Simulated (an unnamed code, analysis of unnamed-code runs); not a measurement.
## Na3BrO (Pm-3m), nudged elastic band: V_Na hop (4.5 Å) (q = 0)

Wanted: path and barrier of a jump of Na in Na3BrO (Pm-3m) at charge 0. The case: V_Na hop (4.5 Å), in a cell of 60 host atoms with 1 Na taken out.

Main program and level: unnamed code; plane-wave PAW DFT, PBEsol; nudged elastic band between two relaxed defect structures.

## (1) Set-up

The cell holds 59 atoms: 35 Na, 12 Br and 12 O. Cell: a = 10.156 Å, b = 12.847 Å, c = 9.084 Å, α = 90.0°, β = 90.0°, γ = 108.4°. It derives from Na3BrO (space group Pm-3m). Nearest the centre at fractional (0.333, 0.583, 0.250): O43 at 0.00 Å, Na4 at 2.27 Å, Na37 at 2.27 Å, Na52 at 2.27 Å, Na34 at 2.27 Å, Na31 at 2.27 Å, Br40 at 3.93 Å, Br55 at 3.93 Å.

The cell's shortest repeat is 9.1 Å.

## (2) Relaxation of the start point, charge 0

The ends come first: from an unrelaxed start the top is counted from too high an energy, and the barrier comes out too low. Small random displacements break the symmetry of the ideal sites, so that the defect can distort if it gains by it. The cell holds an odd number of electrons, so the run is spin-polarised with the moment held at 1 μB.

File q0_M1.start/input.yaml:

```yaml
crystal:
  lattice:
    - [9.08406471, 4.54203236, 0.0]
    - [-9.08406471, 9.08406471, 0.0]
    - [0.0, 0.0, 9.08406471]
  atoms:
    - { symbol: Na, position: [0.16666667, 0.16666667, 0.25] }
    - { symbol: Na, position: [0.5, 0.0, 0.25] }
    - { symbol: Na, position: [0.83333333, 0.33333333, 0.25] }
    - { symbol: Na, position: [0.16666667, 0.41666667, 0.25] }
    - { symbol: Na, position: [0.5, 0.25, 0.25] }
    - { symbol: Na, position: [0.83333333, 0.08333333, 0.25] }
    - { symbol: Na, position: [0.0, 0.25, 0.0] }
    - { symbol: Na, position: [0.33333333, 0.08333333, 0.0] }
    - { symbol: Na, position: [0.66666667, 0.41666667, 0.0] }
    - { symbol: Br, position: [0.0, 0.0, 0.0] }
    - { symbol: Br, position: [0.33333333, 0.33333333, 0.0] }
    - { symbol: Br, position: [0.66666667, 0.16666667, 0.0] }
    - { symbol: O, position: [0.0, 0.25, 0.25] }
    - { symbol: O, position: [0.33333333, 0.08333333, 0.25] }
    - { symbol: O, position: [0.66666667, 0.41666667, 0.25] }
    - { symbol: Na, position: [0.16666667, 0.16666667, 0.75] }
    - { symbol: Na, position: [0.5, 0.0, 0.75] }
    - { symbol: Na, position: [0.83333333, 0.33333333, 0.75] }
    - { symbol: Na, position: [0.16666667, 0.41666667, 0.75] }
    - { symbol: Na, position: [0.5, 0.25, 0.75] }
    - { symbol: Na, position: [0.83333333, 0.08333333, 0.75] }
    - { symbol: Na, position: [0.0, 0.25, 0.5] }
    - { symbol: Na, position: [0.33333333, 0.08333333, 0.5] }
    - { symbol: Na, position: [0.66666667, 0.41666667, 0.5] }
    - { symbol: Br, position: [0.0, 0.0, 0.5] }
    - { symbol: Br, position: [0.33333333, 0.33333333, 0.5] }
    - { symbol: Br, position: [0.66666667, 0.16666667, 0.5] }
    - { symbol: O, position: [0.0, 0.25, 0.75] }
    - { symbol: O, position: [0.33333333, 0.08333333, 0.75] }
    - { symbol: O, position: [0.66666667, 0.41666667, 0.75] }
    - { symbol: Na, position: [0.16666667, 0.66666667, 0.25] }
    - { symbol: Na, position: [0.83333333, 0.83333333, 0.25] }
    - { symbol: Na, position: [0.16666667, 0.91666667, 0.25] }
    - { symbol: Na, position: [0.5, 0.75, 0.25] }
    - { symbol: Na, position: [0.83333333, 0.58333333, 0.25] }
    - { symbol: Na, position: [0.0, 0.75, 0.0] }
    - { symbol: Na, position: [0.33333333, 0.58333333, 0.0] }
    - { symbol: Na, position: [0.66666667, 0.91666667, 0.0] }
    - { symbol: Br, position: [0.0, 0.5, 0.0] }
    - { symbol: Br, position: [0.33333333, 0.83333333, 0.0] }
    - { symbol: Br, position: [0.66666667, 0.66666667, 0.0] }
    - { symbol: O, position: [0.0, 0.75, 0.25] }
    - { symbol: O, position: [0.33333333, 0.58333333, 0.25] }
    - { symbol: O, position: [0.66666667, 0.91666667, 0.25] }
    - { symbol: Na, position: [0.16666667, 0.66666667, 0.75] }
    - { symbol: Na, position: [0.5, 0.5, 0.75] }
    - { symbol: Na, position: [0.83333333, 0.83333333, 0.75] }
    - { symbol: Na, position: [0.16666667, 0.91666667, 0.75] }
    - { symbol: Na, position: [0.5, 0.75, 0.75] }
    - { symbol: Na, position: [0.83333333, 0.58333333, 0.75] }
    - { symbol: Na, position: [0.0, 0.75, 0.5] }
    - { symbol: Na, position: [0.33333333, 0.58333333, 0.5] }
    - { symbol: Na, position: [0.66666667, 0.91666667, 0.5] }
    - { symbol: Br, position: [0.0, 0.5, 0.5] }
    - { symbol: Br, position: [0.33333333, 0.83333333, 0.5] }
    - { symbol: Br, position: [0.66666667, 0.66666667, 0.5] }
    - { symbol: O, position: [0.0, 0.75, 0.75] }
    - { symbol: O, position: [0.33333333, 0.58333333, 0.75] }
    - { symbol: O, position: [0.66666667, 0.91666667, 0.75] }
basis:
  ecutwfc: 420
  xc_grid: 2
hamiltonian:
  xc: pbesol
kpoints:
  mp_grid: { grid: [1, 1, 1], shift: [0.25, 0.25, 0.25] }
magnetization:
  spin_polarized: true
  initial_magnetization: 1
  spin_locking: { lock_magnetization: hard }
scf:
  occupations: { method: fixed }
  max_iter: 100
output:
  forces: true
relax:
  f_tol: 0.02
  max_steps: 70
  random_displacement: { amplitude: 0.03, seed: 5038 }
```

Command:

```sh
$ dft run input.yaml --threads 32 --pin off --max-ram 84787MiB --backend cuda --events-out ev --progress --plain --runs-dir out --max-vram 78GiB
```

What it wrote:

```text
[...]
Engine: dft, aarch64-unknown-linux-gnu
[...]
Pseudopotential: Na, paw, valence charge 9, recommended cutoff 420 eV (normal), Na.paw
Pseudopotential: Br, paw, valence charge 7, recommended cutoff 420 eV (normal), Br.paw
Pseudopotential: O, paw, valence charge 6, recommended cutoff 420 eV (normal), O.paw
Functional definition: PBEsol
[...]
Crystal: 59 atoms, lattice volume = 1124.429 Å³
Basis set: ecut = 420 eV, 22007 PW (Γ), exchange–correlation on 144×180×128 points (8 copies of the dense FFT grid, shifted against one another)
Bands: 295, of which v1, the nominal top of the filled ones, is band 236 counted from 1 (235 counted from 0)
[...]
k-points: 1
[...]
spin=Collinear: Resta preconditioning applied to the charge; magnetization (m = ρ↑ − ρ↓) channel mixes plain (no charge-response kernel on spin).
SCF iter   2: F=—  HF=-91285.435498 eV  |F-HF|=—  |Δ(HF+E_count)|=    1.67e1  Δρ=2.89e-2 (↑2.06e-2 ↓2.89e-2)  dr2=3.51e1  dr2_m=8.21e-1  M=1.000 μB ∫|m|=1.090 μB  β_m=0.45  ethr=3.10e-3  ⟨swp⟩=2.0  Hψ [...]
[...]
SCF iter  19: F=-91272.515396 eV  HF=-91272.515397 eV  |F-HF|=6.01e-7  |Δ(HF+E_count)|=   4.87e-7  Δρ=6.61e-6 (↑2.76e-6 ↓6.61e-6)  dr2=9.39e-7  dr2_m=1.07e-7  M=1.000 μB ∫|m|=1.122 μB  ethr=2.12e-9  ⟨ [...]
SCF 1 converged in 19 iterations: F = -91272.515396 eV  dr2 = 9.39e-7
[...]
relax step   1: F+E_penalty+E_count = -91272.51539625 eV  Δ(F+E_penalty+E_count) = +0.000e0 eV  max|allowed force component| = 7.488e-1 eV/Å  Δτ_max = 0.0000 Å  (19 SCF iters, dr2 threshold 1.00e-5 eV [...]
[...]
SCF 4 converged in 20 iterations: F = -91272.908270 eV  dr2 = 2.42e-9
relax step   4: F+E_penalty+E_count = -91272.90826996 eV  Δ(F+E_penalty+E_count) = -3.471e-3 eV  max|allowed force component| = 1.652e-2 eV/Å  Δτ_max = 0.0285 Å  (20 SCF iters, accepted)
SCF converged after 20 iterations
[...]
```

Run time: 5.3 s. Hardware: 1 × NVIDIA GB200 with 32 threads of Arm Neoverse V2, shared host; peak memory 1.5 GiB.

The steps of the relaxation:

```
step  energy less that of the first step (eV)  largest force component (eV/Å)
   1                                   0.0000                          0.7488
   2                                  -0.3175                          0.2225
   3                                  -0.3894                          0.0509
   4                                  -0.3929                          0.0165
```

The atoms that moved most (Å, from the sites as typed, ahead of the random displacement, the mean shift of all atoms taken out):

```
atom      dx      dy      dz  length
Na35  -0.224  -0.049   0.000   0.229
 Na4   0.223   0.049  -0.001   0.228
 O43  -0.171  -0.003   0.000   0.172
 O15   0.171   0.003  -0.001   0.171
 Na3   0.086   0.112   0.000   0.141
Na31  -0.086  -0.111   0.001   0.141
Na24  -0.114  -0.005  -0.027   0.117
Na37   0.112   0.004   0.027   0.115
```

Neighbours of Na31 at the end:

```
atom  distance (Å)
 O43         2.188
 O42         2.234
Br54         3.148
Br39         3.150
Na51         3.164
Na36         3.165
Na33         3.201
Na35         3.268
Br55         3.291
Br40         3.296
```

Read from the output:

| Quantity | Value |
| --- | --- |
| free energy | -91272.9083 eV |
| total moment | 1 μB |
| integral of the absolute spin density | 1.128 μB |
| spin contamination | 0.004220 |
| r.m.s. move of the farther half of the atoms | 0.04421 Å |
| largest move from the ideal geometry of this structure, a common shift of the far atoms taken out | 0.2407 Å |

The relaxation gained 0.393 eV and ended with a largest force component of 0.017 eV/Å.

## (3) Relaxation of the end point, charge 0

The end point is relaxed in the same cell and settings, so that the two energies compare. Atoms more than 3.2 Å from the middle of the hop start where the first relaxation left them, the nearer ones on or close to their ideal places, with small random displacements.

File q0_M1.end/input.yaml:

```yaml
crystal:
  lattice:
    - [9.08406471, 4.54203236, 0.0]
    - [-9.08406471, 9.08406471, 0.0]
    - [0.0, 0.0, 9.08406471]
  atoms:
    - { symbol: Na, position: [0.16443871, 0.1611501, 0.25022089] }
    - { symbol: Na, position: [0.50025339, -0.00032594, 0.24996526] }
[... 1 atom line left out ...]
    - { symbol: Na, position: [0.16666667, 0.41666667, 0.25] }
[... 26 atom lines left out ...]
    - { symbol: Na, position: [0.5, 0.5, 0.25] }
[... 2 atom lines left out ...]
    - { symbol: Na, position: [0.5, 0.75, 0.25] }
[... 2 atom lines left out ...]
    - { symbol: Na, position: [0.33333333, 0.58333333, 0.0] }
[... 1 atom line left out ...]
    - { symbol: Br, position: [0.00013094, 0.4996441, -0.00193293] }
    - { symbol: Br, position: [0.33278667, 0.83347505, -0.0003938] }
    - { symbol: Br, position: [0.66934665, 0.67031959, -0.00523368] }
[... 1 atom line left out ...]
    - { symbol: O, position: [0.33333333, 0.58333333, 0.25] }
[... 8 atom lines left out ...]
    - { symbol: Na, position: [0.33333333, 0.58333333, 0.5] }
[... 1 atom line left out ...]
    - { symbol: Br, position: [0.00023032, 0.4996728, 0.50207117] }
    - { symbol: Br, position: [0.33271904, 0.83328975, 0.50018314] }
    - { symbol: Br, position: [0.66908864, 0.67022253, 0.50505227] }
[... 2 atom lines left out ...]
    - { symbol: O, position: [0.66691138, 0.91703006, 0.74995769] }
basis:
  ecutwfc: 420
  xc_grid: 2
hamiltonian:
  xc: pbesol
kpoints:
  mp_grid: { grid: [1, 1, 1], shift: [0.25, 0.25, 0.25] }
magnetization:
  spin_polarized: true
  initial_magnetization: 1
  spin_locking: { lock_magnetization: hard }
scf:
  occupations: { method: fixed }
  max_iter: 100
output:
  forces: true
relax:
  f_tol: 0.02
  max_steps: 70
  random_displacement: { amplitude: 0.01, seed: 5038 }
```

What it wrote:

```text
[...]
Crystal: 59 atoms, lattice volume = 1124.429 Å³
Basis set: ecut = 420 eV, 22007 PW (Γ), exchange–correlation on 144×180×128 points (8 copies of the dense FFT grid, shifted against one another)
Bands: 295, of which v1, the nominal top of the filled ones, is band 236 counted from 1 (235 counted from 0)
[...]
k-points: 1
[...]
SCF iter   2: F=—  HF=-91285.220699 eV  |F-HF|=—  |Δ(HF+E_count)|=    1.68e1  Δρ=2.90e-2 (↑2.07e-2 ↓2.90e-2)  dr2=3.54e1  dr2_m=8.04e-1  M=1.000 μB ∫|m|=1.090 μB  β_m=0.45  ethr=3.10e-3  ⟨swp⟩=2.0  Hψ [...]
[...]
SCF iter  24: F=-91272.270134 eV  HF=-91272.270134 eV  |F-HF|=1.05e-7  |Δ(HF+E_count)|=   3.96e-9  Δρ=3.11e-6 (↑8.06e-7 ↓3.11e-6)  dr2=1.60e-7  dr2_m=2.70e-8  M=1.000 μB ∫|m|=1.128 μB  ethr=1.67e-10   [...]
SCF 1 converged in 24 iterations: F = -91272.270134 eV  dr2 = 1.60e-7
[...]
relax step   1: F+E_penalty+E_count = -91272.27013358 eV  Δ(F+E_penalty+E_count) = +0.000e0 eV  max|allowed force component| = 1.222e0 eV/Å  Δτ_max = 0.0000 Å  (24 SCF iters, dr2 threshold 1.00e-5 eV, [...]
[...]
SCF 5 converged in 17 iterations: F = -91272.908473 eV  dr2 = 3.93e-9
relax step   5: F+E_penalty+E_count = -91272.90847293 eV  Δ(F+E_penalty+E_count) = -3.343e-4 eV  max|allowed force component| = 9.678e-3 eV/Å  Δτ_max = 0.0260 Å  (17 SCF iters, accepted)
SCF converged after 17 iterations
[...]
```

Wall time 6.5 s (1 × NVIDIA GB200 with 32 threads); peak memory 1.4 GiB.

Relaxation path:

```
step  energy less that of the first step (eV)  largest force component (eV/Å)
   1                                   0.0000                          1.2219
   3                                  -0.6334                          0.0396
   5                                  -0.6383                          0.0097
```

The atoms that moved most (Å, from the sites as typed, ahead of the random displacement):

```
atom      dx      dy      dz  length
Na35   0.453   0.100   0.000   0.464
Na34  -0.232  -0.050   0.000   0.237
Na32  -0.064  -0.178   0.001   0.189
 Na3  -0.065  -0.174   0.001   0.186
 O43   0.169   0.003  -0.001   0.169
Na31   0.084   0.118   0.001   0.145
 O15  -0.128   0.024   0.001   0.130
 O42  -0.127   0.019   0.001   0.129
```

Neighbours of Na31 at the end:

```
atom  distance (Å)
 O43         2.189
 O15         2.237
Br56         3.148
Br41         3.148
Na24         3.165
 Na9         3.166
 Na5         3.204
Na35         3.273
Br11         3.298
Br26         3.298
```

Read from the output:

```yaml
free_energy: -91272.9085 eV
total_moment: 1 μB
integral_of_the_absolute_spin_density: 1.128 μB
spin_contamination: 0.004214
r_m_s_move_of_the_farther_half_of_the_atoms: 0.03675 Å
largest_move_from_the_ideal_geometry_of_this_structure_a_common_shift_of_the_far_atoms_taken_out: 0.2503 Å
```

The relaxation gained 0.638 eV and ended with a largest force component of 0.0097 eV/Å. The end lies within 1 meV of the start.

(Part 1 of 3 ends here.)

[Logs are printed without paths, hosts, clocks, repeated set-up lines and the standing remarks that a program may print on its own settings, such as how far it seeks lower states.]

[Hosts, paths, dates, database ids (printed as entryN), source tags and the programs' standing remarks are cut or masked in the printed files.]
